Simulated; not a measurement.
# Ru/BeO/Pd: conductance against the thickness of the layer, part 4 of 6

Aim: the conductance of Ru/BeO/Pd junctions as the barrier thickens. The lower electrode is Ru hcp(0001), the upper one Pd fcc(111); the barrier is BeO wurtzite(0001) (whole bilayers). In the first transport cell, after relaxation, the nearest pair of electrode and barrier is Ru–O at 2.15 Å, along the normal, at the lower face and Pd–Be at 2.39 Å, along the normal, at the upper one. All share a net of side 2.72 Å, which strains the lower electrode by +0.0 %, the upper one by -2.4 % and the barrier by +0.4 %, against typed lattice constants near PBE's. The first steps treat the bulk electrodes alone.

PBE DFT, plane waves, PAW files (the session's first sound run).

So far, transmission at the Fermi level (a spin, zone mean): step 5 (the open system: T(E)) 5.9e-5. Also channels of the lower lead: step 5 1.41.

### Step 6. Conductance, atomic planes in the barrier 4, gap between the electrodes 7.22 Å

Level of this step: PBE DFT, plane waves, PAW files; ballistic transmission by layer matching between semi-infinite leads.

System of this step: Ru/BeO/Pd. The cell holds 23 atoms: 11 Ru, 2 O, 2 Be and 8 Pd. Cell: a = 2.720 Å, b = 2.720 Å, c = 58.968 Å, α = 90.0°, β = 90.0°, γ = 120.0°. Regions: left electrode, 11 atoms (11 Ru); barrier, 4 atoms (2 O and 2 Be); right electrode, 8 atoms (8 Pd). Vacuum lies along c.

The conductance needs T(E) within ten thermal energies of the Fermi level, on steps under 1.5 kT, and a finer mesh (36×36), since the current can rest on few wavevectors.

Input file input.yaml:

```yaml
crystal:
  lattice:
    - [2.72, 0.0, 0.0]
    - [-1.36, 2.3555890983, 0.0]
    - [0.0, 0.0, 58.9676943255]
  atoms:
    - { symbol: Ru, position: [0.33333333, 0.66666667, 0.1187090674] }
    - { symbol: Ru, position: [0.0, 0.0, 0.1551512471] }
    - { symbol: Ru, position: [0.33333333, 0.66666667, 0.1915934269] }
    - { symbol: Ru, position: [0.0, 0.0, 0.2280356066] }
    - { symbol: Ru, position: [0.33333333, 0.66666667, 0.2644777863] }
    - { symbol: Ru, position: [0.0, 0.0, 0.3009199661] }
    - { symbol: Ru, position: [0.33333333, 0.66666667, 0.3373621458] }
    - { symbol: Ru, position: [0.0, 0.0, 0.3738043255] }
    - { symbol: Ru, position: [0.33333333, 0.66666667, 0.4102465053] }
    - { symbol: Ru, position: [0.0, 0.0, 0.446688685] }
    - { symbol: Ru, position: [0.33333333, 0.66666667, 0.4815601145] }
    - { symbol: O, position: [0.33333333, 0.66666667, 0.5179409216] }
    - { symbol: Be, position: [0.66666667, 0.33333333, 0.5260085177] }
    - { symbol: O, position: [0.66666667, 0.33333333, 0.5548233362] }
    - { symbol: Be, position: [0.33333333, 0.66666667, 0.5634858672] }
    - { symbol: Pd, position: [0.33333333, 0.66666667, 0.6039939077] }
    - { symbol: Pd, position: [0.66666667, 0.33333333, 0.6441492751] }
    - { symbol: Pd, position: [0.0, 0.0, 0.6836728847] }
    - { symbol: Pd, position: [0.33333333, 0.66666667, 0.7231964943] }
    - { symbol: Pd, position: [0.66666667, 0.33333333, 0.7627201039] }
    - { symbol: Pd, position: [0.0, 0.0, 0.8022437134] }
    - { symbol: Pd, position: [0.33333333, 0.66666667, 0.841767323] }
    - { symbol: Pd, position: [0.66666667, 0.33333333, 0.8812909326] }
kpoints:
  mp_grid: { grid: [12, 12, 1] }
scf:
  occupations: { method: fermi_dirac, width: 0.1 }
  max_iter: 150
hamiltonian:
  xc: pbe
output:
  transmission:
    kmesh: [36, 36]
    e_range: [-0.26, 0.27]
    de: 0.0375
    leads: [[4, 6], [19, 20]]
```

The run is started by

```sh
> dft run input.yaml --threads 4 --pin off --max-ram 12288MiB --backend cpu --events-out ev --progress --plain --runs-dir out
```

Numbers of over 12 decimals in the logs are rounded to 6 here.

The program printed:

```text
[...]
Crystal: 23 atoms, lattice volume = 377.818 Å³
Basis set: ecut = 420 eV, 7427 PW (Γ)
Bands: 202, of which v1, the nominal top of the filled ones, is band 168 counted from 1 (167 counted from 0)
Symmetry: 6 space group operations
[...]
k-points: 19 of 144 (time reversal used)
[...]
SCF iter   1: F=—  HF=-121772.506410 eV  |F-HF|=—  |Δ(HF+E_count)|=         —  Δρ=3.45e-2  dr2=4.91e2  ethr=1.77e-3  ⟨swp⟩=7.0  Hψ=14940  notcnv=0  defer=112
[...]
SCF iter  11: F=-121771.925044 eV  HF=-121771.925044 eV  |F-HF|=6.72e-8  |Δ(HF+E_count)|=   3.41e-9  Δρ=2.15e-6  dr2=7.23e-8  ethr=2.98e-11  ⟨swp⟩=12.1  Hψ=11229  notcnv=0
SCF 1 converged in 11 iterations: F = -121771.925044 eV  dr2 = 7.23e-8
[...]
transmission: 712 of 7112 steps passed
transmission: 1423 of 7112 steps passed
[...]
transmission: 7112 of 7112 steps passed
SCF converged after 11 iterations
Free energy (F): -121771.925044 eV
[...]
Internal energy: -121771.131215 eV  (E = F + TS)
E sigma→0 (E₀):  -121771.528130 eV
Entropy (-TS):   -0.793828 eV (-34.514 meV/atom)
Fermi energy:    15.040838 eV
[...]
--- Band table (eV; the first three rows and the last of 19) ---
  k-point 0: bands = [... 164 lower, 14.0568, 14.1378, 14.1378, 14.3530, 14.3530, 14.3775, 14.3775, 14.3877, ... 30 higher]
  k-point 1: bands = [... 164 lower, 13.9433, 13.9763, 14.0418, 14.1360, 14.2351, 14.2677, 14.3130, 14.3529, ... 30 higher]
  k-point 2: bands = [... 164 lower, 13.8207, 13.8425, 13.9251, 13.9733, 14.0228, 14.1157, 14.2243, 14.2469, ... 30 higher]
  k-point 18: bands = [... 164 lower, 14.8152, 15.3030, 15.6389, 15.8625, 16.0247, 16.0377, 16.0780, 16.0953, ... 30 higher]
--- Transmission ---
  basis      : 55 plane waves across, 56 finite elements along
  points     : 127, standing for a mesh of 36 x 36
  filling    : by the input's occupations and mesh, since the crystals that have channels conduct as metals do. If one of these is a semiconductor, that mesh has misplaced its level
[...]
filled         : 8.3 meV over the level at which it is neutral
    channels       : 1.334877e0 a spin
    conductance    : 1.6298e15 S/m² at 300 K; may be off by some 0.0 % by where its bands' edges are placed, 3.6 % from the k-mesh, 0.3 % from the distance to neutral
    slowest decay  : 0.0460 /Å at (0.3056, 0.0000)
[...]
filled         : 19.9 meV over the level at which it is neutral
    channels       : 1.044753e0 a spin
[...]
slowest decay  : 0.0292 /Å at (0.2500, 0.1389)
  junction   : crystal 0 to crystal 1, 17.37 to 43.11 Å
    transmission   : 5.613662e-3 a spin
    conductance    : 6.8179e12 S/m² at 300 K (7.9144e12 on every other point, 6.7965e12 on every other energy)
    error estimate : 0.3 % from the energy spacing and 9.5 % from band edges of the leads and from resonances (wavevectors taken as independent; lower de), 14.4 % from the k-mesh, 33.3 % from the steps of its leads' Hamiltonians or their offsets (lay more layers), 0.3 % from the distance to neutral
    resistance     : 1.4598e-1 Ω µm² beyond half of each lead's own
```

Wall time 4.2 min (4 threads of Arm Neoverse V2, shared host); peak memory 2.3 GiB.

Numbers from this step:

```yaml
free_energy: -121771.9250 eV
fermi_energy: 15.04 eV
transmission_at_the_fermi_level_a_spin_zone_mean: 0.005614
channels_of_the_lower_lead: 1.335
channels_of_the_upper_lead: 1.045
ballistic_conductance_of_the_lower_lead: 1.63e15 S/m²
potential_step_in_the_upper_lead: 4.6 meV
ballistic_conductance_of_the_upper_lead: 1.31e15 S/m²
junction_conductance: 6.82e12 S/m²
error_estimates_by_source_in_the_log_s_order: 0.3, 9.5, 14.4, 33.3, 0.3 %
resistance_area_product_beyond_the_leads: 0.1460 Ω um²
```

One spin. Table of transmission, zone mean by energy, zero at the Fermi level:

| energy (eV) | transmission, zone mean |
| --- | --- |
| -0.260 | 0.00737 |
| -0.223 | 0.00738 |
| -0.185 | 0.00726 |
| -0.147 | 0.00650 |
| -0.110 | 0.00576 |
| -0.072 | 0.00582 |
| -0.035 | 0.00551 |
| 0.003 | 0.00561 |
| 0.040 | 0.00728 |
| 0.077 | 0.00668 |
| 0.115 | 0.00566 |
| 0.152 | 0.00500 |
| 0.190 | 0.00485 |
| 0.228 | 0.00438 |
| 0.265 | 0.00566 |

One spin. Open channels, zone mean against energy, zero at the Fermi level:

| energy (eV) | lower lead | upper lead |
| --- | --- | --- |
| -0.260 | 1.43 | 1.81 |
| -0.223 | 1.41 | 1.75 |
| -0.185 | 1.51 | 1.63 |
| -0.147 | 1.47 | 1.52 |
| -0.110 | 1.46 | 1.44 |
| -0.072 | 1.40 | 1.33 |
| -0.035 | 1.35 | 1.17 |
| 0.003 | 1.33 | 1.04 |
| 0.040 | 1.32 | 0.961 |
| 0.077 | 1.31 | 0.952 |
| 0.115 | 1.40 | 0.867 |
| 0.152 | 1.35 | 0.834 |
| 0.190 | 1.36 | 0.751 |
| 0.228 | 1.34 | 0.704 |
| 0.265 | 1.36 | 0.515 |

Transmission over k1 and k2. At 0.0025 eV from the Fermi level; zeros and values more than six decades under the largest are shown at that floor.

log10 of the mean of each cell; the least values stand at a floor. Values, 12 rows by 16 columns:
```
-2.0 -2.2 -2.4 -3.5 -4.2 -3.6 -2.9 -2.1 -2.0 -2.4 -3.5 -4.0 -5.1 -4.2 -3.6 -2.6
-2.7 -2.2 -2.2 -2.7 -2.3 -2.2 -2.3 -2.3 -2.2 -2.4 -3.6 -4.1 -6.1 -6.6 -4.9 -3.8
-3.3 -4.4 -2.6 -2.4 -2.3 -2.3 -2.3 -2.2 -2.4 -2.5 -4.2 -3.5 -3.9 -5.6 -6.1 -4.8
-3.4 -6.6 -2.2 -2.2 -2.2 -2.1 -2.1 -2.1 -2.1 -2.2 -2.1 -3.1 -3.5 -3.9 -3.9 -3.9
-2.8 -3.9 -2.3 -2.2 -2.2 -2.0 -2.1 -2.2 -2.1 -2.1 -2.2 -2.1 -2.8 -3.8 -2.8 -3.2
-1.9 -2.1 -2.4 -2.4 -2.2 -2.0 -2.2 -1.0 -1.0 -1.9 -2.0 -2.2 -2.4 -2.4 -2.1 -1.9
-2.0 -2.2 -2.2 -2.6 -2.2 -2.1 -2.1 -1.7 -1.1 -1.7 -2.1 -2.1 -2.2 -2.4 -2.2 -2.1
-3.5 -3.5 -3.6 -4.1 -2.5 -2.1 -2.2 -2.0 -2.0 -2.1 -2.0 -2.1 -2.2 -2.0 -5.2 -3.8
-3.7 -4.4 -4.4 -3.5 -3.9 -2.8 -2.2 -2.2 -2.2 -2.1 -2.1 -2.2 -2.2 -2.1 -6.6 -3.6
-3.9 -5.2 -6.6 -5.7 -3.9 -3.5 -4.1 -2.6 -2.5 -2.2 -2.0 -2.0 -2.3 -2.6 -3.3 -3.4
-3.5 -3.8 -5.1 -6.2 -4.8 -3.7 -2.9 -2.0 -2.2 -2.7 -5.4 -6.6 -3.7 -2.5 -2.0 -2.3
-1.9 -2.7 -3.7 -4.1 -3.7 -3.7 -3.3 -1.9 -2.0 -2.3 -3.7 -3.5 -3.3 -3.7 -2.4 -1.9
```
Columns: k1 (b1) from -0.5 to 0.472; rows upwards: k2 (b2) from -0.5 to 0.472.

G = 6.8e12 S/m² (1/G = 0.147 Ω µm²). The largest error estimate is 33 %, from the leads' potential steps. In the worse lead the potential repeats within 52 meV, which the program flags as too much for a lead, so G carries that doubt. By hand, Landauer's formula with T at one energy: G = (e²/h) ΣT / A = 3.874e-5 S × 0.0112 / 6.407 Å² = 6.8e12 S/m², with T summed over both spins. The printed value averages T over the Fermi window and is 1.0 times this.

### Step 7. Conductance, 27 atoms

System of this step: Ru/BeO/Pd. The cell holds 27 atoms: 11 Ru, 4 O, 4 Be and 8 Pd. Cell: a = 2.720 Å, b = 2.720 Å, c = 63.373 Å, α = 90.0°, β = 90.0°, γ = 120.0°. Regions: left electrode, 11 atoms (11 Ru); barrier, 8 atoms (4 O and 4 Be); right electrode, 8 atoms (8 Pd). Vacuum lies along c.

Barrier layers are added or taken out in the middle, and the relaxed faces stay.

Input file input.yaml:

```yaml
crystal:
  lattice:
    - [2.72, 0.0, 0.0]
    - [-1.36, 2.3555890983, 0.0]
    - [0.0, 0.0, 63.3725968947]
  atoms:
    - { symbol: Ru, position: [0.33333333, 0.66666667, 0.1104578373] }
    - { symbol: Ru, position: [0.0, 0.0, 0.144366994] }
    - { symbol: Ru, position: [0.33333333, 0.66666667, 0.1782761506] }
    - { symbol: Ru, position: [0.0, 0.0, 0.2121853073] }
    - { symbol: Ru, position: [0.33333333, 0.66666667, 0.2460944639] }
    - { symbol: Ru, position: [0.0, 0.0, 0.2800036206] }
    - { symbol: Ru, position: [0.33333333, 0.66666667, 0.3139127772] }
    - { symbol: Ru, position: [0.0, 0.0, 0.3478219339] }
    - { symbol: Ru, position: [0.33333333, 0.66666667, 0.3817310905] }
    - { symbol: Ru, position: [0.0, 0.0, 0.4156402471] }
    - { symbol: Ru, position: [0.33333333, 0.66666667, 0.4480878332] }
    - { symbol: O, position: [0.33333333, 0.66666667, 0.4819398831] }
    - { symbol: Be, position: [0.66666667, 0.33333333, 0.4894467168] }
    - { symbol: O, position: [0.66666667, 0.33333333, 0.5162586748] }
    - { symbol: Be, position: [0.33333333, 0.66666667, 0.5243337441] }
    - { symbol: O, position: [0.33333333, 0.66666667, 0.5509806534] }
    - { symbol: Be, position: [0.66666667, 0.33333333, 0.5590528662] }
    - { symbol: O, position: [0.66666667, 0.33333333, 0.5857666765] }
    - { symbol: Be, position: [0.33333333, 0.66666667, 0.5938270923] }
    - { symbol: Pd, position: [0.33333333, 0.66666667, 0.6315194998] }
    - { symbol: Pd, position: [0.66666667, 0.33333333, 0.6688837479] }
    - { symbol: Pd, position: [0.0, 0.0, 0.7056601504] }
    - { symbol: Pd, position: [0.33333333, 0.66666667, 0.7424365528] }
    - { symbol: Pd, position: [0.66666667, 0.33333333, 0.7792129553] }
    - { symbol: Pd, position: [0.0, 0.0, 0.8159893577] }
    - { symbol: Pd, position: [0.33333333, 0.66666667, 0.8527657602] }
    - { symbol: Pd, position: [0.66666667, 0.33333333, 0.8895421627] }
kpoints:
  mp_grid: { grid: [12, 12, 1] }
scf:
  occupations: { method: fermi_dirac, width: 0.1 }
  max_iter: 150
hamiltonian:
  xc: pbe
output:
  transmission:
    kmesh: [36, 36]
    e_range: [-0.26, 0.27]
    de: 0.0375
    leads: [[4, 6], [23, 24]]
```

The program printed:

```text
[...]
Crystal: 27 atoms, lattice volume = 406.041 Å³
Basis set: ecut = 420 eV, 8017 PW (Γ)
Bands: 212, of which v1, the nominal top of the filled ones, is band 176 counted from 1 (175 counted from 0)
Symmetry: 6 space group operations
[...]
k-points: 19 of 144 (time reversal used)
[...]
SCF iter   1: F=—  HF=-123099.148519 eV  |F-HF|=—  |Δ(HF+E_count)|=         —  Δρ=3.97e-2  dr2=9.17e2  ethr=1.77e-3  ⟨swp⟩=7.0  Hψ=16241  notcnv=0  defer=99
[...]
SCF iter  12: F=-123098.317767 eV  HF=-123098.317767 eV  |F-HF|=4.30e-8  |Δ(HF+E_count)|=   2.21e-9  Δρ=1.46e-6  dr2=4.60e-8  ethr=2.84e-11  ⟨swp⟩=2.6  Hψ=7525  notcnv=0
SCF 1 converged in 12 iterations: F = -123098.317767 eV  dr2 = 4.60e-8
[...]
transmission: 788 of 7874 steps passed
transmission: 1575 of 7874 steps passed
[...]
transmission: 7874 of 7874 steps passed
SCF converged after 12 iterations
Free energy (F): -123098.317767 eV
[...]
Internal energy: -123097.524575 eV  (E = F + TS)
E sigma→0 (E₀):  -123097.921171 eV
Entropy (-TS):   -0.793192 eV (-29.377 meV/atom)
Fermi energy:    14.595668 eV
[...]
--- Band table (eV; the first three rows and the last of 19) ---
  k-point 0: bands = [... 172 lower, 13.6366, 13.6911, 13.6911, 13.9063, 13.9063, 13.9241, 13.9334, 13.9334, ... 32 higher]
  k-point 1: bands = [... 172 lower, 13.4991, 13.5303, 13.5910, 13.6895, 13.7917, 13.8202, 13.8689, 13.9063, ... 32 higher]
  k-point 2: bands = [... 172 lower, 13.3739, 13.3975, 13.4790, 13.5302, 13.5782, 13.6694, 13.7760, 13.8012, ... 32 higher]
  k-point 18: bands = [... 172 lower, 14.3698, 14.8594, 15.1937, 15.4188, 15.5800, 15.5928, 15.6332, 15.6508, ... 32 higher]
--- Transmission ---
  basis      : 55 plane waves across, 62 finite elements along
  points     : 127, standing for a mesh of 36 x 36
[...]
filled         : 8.3 meV over the level at which it is neutral
    channels       : 1.334877e0 a spin
[...]
slowest decay  : 0.0460 /Å at (0.3056, 0.0000)
[...]
filled         : 19.9 meV over the level at which it is neutral
    channels       : 1.044753e0 a spin
[...]
slowest decay  : 0.0290 /Å at (0.2500, 0.1389)
  junction   : crystal 0 to crystal 1, 17.37 to 47.52 Å
    transmission   : 5.683148e-5 a spin
[...]
resistance     : 1.4669e1 Ω µm² beyond half of each lead's own
```

Run time: 4.8 min. Hardware: 4 threads; peak memory 2.5 GiB; 12 min of CPU time.

Numbers from this step:

```yaml
free_energy: -123098.3178 eV
fermi_energy: 14.60 eV
transmission_at_the_fermi_level_a_spin_zone_mean: 5.68e-5
potential_step_in_the_upper_lead: 4.5 meV
junction_conductance: 6.82e10 S/m²
error_estimates_by_source_in_the_log_s_order: 0.8, 138.1, 21.5, 57, 1.9 %
resistance_area_product_beyond_the_leads: 14.67 Ω um²
```

One spin. Table of transmission, zone mean by energy, zero at the Fermi level:

| energy (eV) | transmission, zone mean |
| --- | --- |
| -0.260 | 9.2e-5 |
| -0.223 | 8.5e-5 |
| -0.185 | 7.7e-5 |
| -0.147 | 7.0e-5 |
| -0.110 | 6.2e-5 |
| -0.072 | 5.9e-5 |
| -0.035 | 5.7e-5 |
| 0.003 | 5.7e-5 |
| 0.040 | 6.2e-5 |
| 0.077 | 5.2e-5 |
| 0.115 | 4.8e-5 |
| 0.152 | 5.1e-5 |
| 0.190 | 5.3e-5 |
| 0.228 | 4.4e-5 |
| 0.265 | 4.6e-5 |

One spin. The open channels, zone mean by energy, zero at the Fermi level:

(Unchanged from step 6.)

Transmission over k1 and k2. At 0.0025 eV from the Fermi level; zeros and values more than six decades under the largest are shown at that floor.

log10 of the mean of each cell; the least values stand at a floor. Values, 12 rows by 16 columns:
```
-4.3 -4.4 -4.3 -5.6 -7.2 -5.9 -4.8 -4.1 -4.3 -4.6 -5.6 -5.9 -6.4 -6.0 -5.7 -4.8
-4.7 -4.3 -4.8 -5.5 -6.2 -6.0 -6.0 -5.0 -4.5 -4.3 -5.4 -5.9 -7.3 -8.2 -6.7 -5.8
-5.8 -6.0 -5.6 -4.4 -4.3 -4.3 -4.3 -4.4 -4.5 -5.0 -5.9 -5.9 -6.3 -6.9 -7.2 -6.2
-5.7 -8.2 -6.1 -4.2 -5.1 -5.1 -4.8 -4.8 -5.0 -4.5 -4.6 -7.0 -6.1 -5.7 -6.0 -5.8
-4.7 -5.5 -6.1 -4.2 -5.2 -4.5 -4.2 -4.3 -4.3 -4.6 -4.6 -4.4 -6.2 -5.4 -4.7 -5.1
-4.3 -4.2 -5.0 -4.4 -5.0 -4.5 -4.2 -2.7 -2.6 -3.7 -4.5 -4.9 -4.4 -4.7 -4.3 -4.3
-4.3 -4.4 -4.2 -5.0 -4.4 -5.0 -4.4 -3.5 -2.8 -3.4 -4.3 -5.0 -4.5 -4.6 -4.4 -4.3
-5.3 -5.4 -5.4 -5.7 -5.4 -4.3 -4.7 -4.6 -4.3 -4.3 -4.4 -5.0 -4.6 -4.4 -6.4 -5.5
-5.8 -6.3 -6.2 -5.9 -6.8 -6.7 -4.5 -4.5 -5.0 -5.1 -5.2 -5.2 -4.5 -4.5 -8.2 -6.6
-5.7 -6.6 -8.2 -7.0 -6.0 -5.6 -5.6 -5.0 -4.6 -4.4 -4.3 -4.4 -4.5 -5.1 -5.7 -5.5
-5.2 -6.1 -6.8 -7.3 -6.5 -5.8 -4.7 -4.2 -4.5 -4.6 -6.6 -8.2 -6.4 -4.7 -4.2 -4.3
-4.3 -4.9 -5.5 -5.9 -6.0 -5.6 -5.0 -4.2 -4.3 -4.4 -5.4 -5.9 -6.0 -5.4 -4.4 -4.2
```
Columns: k1 (b1) from -0.5 to 0.472; rows upwards: k2 (b2) from -0.5 to 0.472.

G = 6.8e10 S/m² (1/G = 14.7 Ω µm²), 0.0100 times the step before of this kind. Apart from band edges and resonances, the largest error estimate is 57 %, from the leads' potential steps. For edges and narrow resonances that could lie between the energies solved the program puts 138 %, while dropping every other energy moves G by 0.8 %. In the worse lead the potential repeats within 52 meV, which the program flags as too much for a lead, so G carries that doubt.

### Step 8. Conductance, atomic planes in the barrier 12, gap between the electrodes 16.03 Å

System of this step: Ru/BeO/Pd. The cell holds 31 atoms: 11 Ru, 6 O, 6 Be and 8 Pd. Its edges and angles: a = 2.720 Å, b = 2.720 Å, c = 67.777 Å, α = 90.0°, β = 90.0°, γ = 120.0°. Regions: left electrode, 11 atoms (11 Ru); barrier, 12 atoms (6 O and 6 Be); right electrode, 8 atoms (8 Pd). Vacuum lies along c.

Barrier layers are added or taken out in the middle, and the relaxed faces stay.

Input file input.yaml:

```yaml
crystal:
  lattice:
    - [2.72, 0.0, 0.0]
    - [-1.36, 2.3555890983, 0.0]
    - [0.0, 0.0, 67.7774994639]
  atoms:
    - { symbol: Ru, position: [0.33333333, 0.66666667, 0.1032791126] }
    - { symbol: Ru, position: [0.0, 0.0, 0.1349844917] }
    - { symbol: Ru, position: [0.33333333, 0.66666667, 0.1666898708] }
    - { symbol: Ru, position: [0.0, 0.0, 0.1983952499] }
    - { symbol: Ru, position: [0.33333333, 0.66666667, 0.230100629] }
    - { symbol: Ru, position: [0.0, 0.0, 0.2618060081] }
    - { symbol: Ru, position: [0.33333333, 0.66666667, 0.2935113872] }
    - { symbol: Ru, position: [0.0, 0.0, 0.3252167663] }
    - { symbol: Ru, position: [0.33333333, 0.66666667, 0.3569221454] }
    - { symbol: Ru, position: [0.0, 0.0, 0.3886275245] }
    - { symbol: Ru, position: [0.33333333, 0.66666667, 0.4189663215] }
    - { symbol: O, position: [0.33333333, 0.66666667, 0.4506183052] }
    - { symbol: Be, position: [0.66666667, 0.33333333, 0.457637265] }
    - { symbol: O, position: [0.66666667, 0.33333333, 0.4827066969] }
    - { symbol: Be, position: [0.33333333, 0.66666667, 0.4902569624] }
    - { symbol: O, position: [0.33333333, 0.66666667, 0.5151720722] }
    - { symbol: Be, position: [0.66666667, 0.33333333, 0.5227196667] }
    - { symbol: O, position: [0.66666667, 0.33333333, 0.5476973296] }
    - { symbol: Be, position: [0.33333333, 0.66666667, 0.555247595] }
    - { symbol: O, position: [0.33333333, 0.66666667, 0.5801627048] }
    - { symbol: Be, position: [0.66666667, 0.33333333, 0.5877102994] }
    - { symbol: O, position: [0.66666667, 0.33333333, 0.6126879622] }
    - { symbol: Be, position: [0.33333333, 0.66666667, 0.6202245265] }
    - { symbol: Pd, position: [0.33333333, 0.66666667, 0.6554672806] }
    - { symbol: Pd, position: [0.66666667, 0.33333333, 0.6904032026] }
    - { symbol: Pd, position: [0.0, 0.0, 0.7247894834] }
    - { symbol: Pd, position: [0.33333333, 0.66666667, 0.7591757642] }
    - { symbol: Pd, position: [0.66666667, 0.33333333, 0.793562045] }
    - { symbol: Pd, position: [0.0, 0.0, 0.8279483258] }
    - { symbol: Pd, position: [0.33333333, 0.66666667, 0.8623346066] }
    - { symbol: Pd, position: [0.66666667, 0.33333333, 0.8967208874] }
kpoints:
  mp_grid: { grid: [12, 12, 1] }
scf:
  occupations: { method: fermi_dirac, width: 0.1 }
  max_iter: 150
hamiltonian:
  xc: pbe
output:
  transmission:
    kmesh: [36, 36]
    e_range: [-0.26, 0.27]
    de: 0.0375
    leads: [[4, 6], [27, 28]]
```

The program printed:

```text
[...]
Crystal: 31 atoms, lattice volume = 434.264 Å³
Basis set: ecut = 420 eV, 8549 PW (Γ)
Bands: 221, of which v1, the nominal top of the filled ones, is band 184 counted from 1 (183 counted from 0)
Symmetry: 6 space group operations
[...]
k-points: 19 of 144 (time reversal used)
[...]
channels       : 1.334877e0 a spin
[...]
slowest decay  : 0.0460 /Å at (0.3056, 0.0000)
[...]
filled         : 19.9 meV over the level at which it is neutral
    channels       : 1.044753e0 a spin
[...]
slowest decay  : 0.0289 /Å at (0.2500, 0.1389)
  junction   : crystal 0 to crystal 1, 17.37 to 51.92 Å
    transmission   : 8.868861e-7 a spin
[...]
resistance     : 9.2539e2 Ω µm² beyond half of each lead's own
[key lines of the parts left out:]
SCF converged after 12 iterations
Free energy (F): -124424.717787 eV
Fermi energy:    14.208937 eV
```

It took 4.4 min on 4 threads; peak memory 2.9 GiB; 12 min of CPU time.

One spin. Transmission, zone mean against energy, zero at the Fermi level:

| energy (eV) | transmission, zone mean |
| --- | --- |
| -0.260 | 1.7e-6 |
| -0.223 | 1.4e-6 |
| -0.185 | 1.3e-6 |
| -0.147 | 1.1e-6 |
| -0.110 | 1.0e-6 |
| -0.072 | 9.9e-7 |
| -0.035 | 9.4e-7 |
| 0.003 | 8.9e-7 |
| 0.040 | 8.9e-7 |
| 0.077 | 7.9e-7 |
| 0.115 | 7.0e-7 |
| 0.152 | 6.6e-7 |
| 0.190 | 6.2e-7 |
| 0.228 | 5.5e-7 |
| 0.265 | 5.3e-7 |

G = 1.1e9 S/m² (1/G = 925 Ω µm²), 0.016 times the step before of this kind. Apart from band edges and resonances, the largest error estimate is 28 %, from the mesh across the current. For edges and narrow resonances that could lie between the energies solved the program puts 308 %, while dropping every other energy moves G by 0.3 %. In the worse lead the potential repeats within 52 meV, which the program flags as too much for a lead, so G carries that doubt.

(Part 4 of 6 ends here.)

[Logs are printed without paths, hosts, clocks, repeated set-up lines and the standing remarks that a program may print on its own settings, such as how far it seeks lower states.]

[Hosts, paths, dates, database ids (printed as entryN), source tags and the programs' standing remarks are cut or masked in the printed files.]
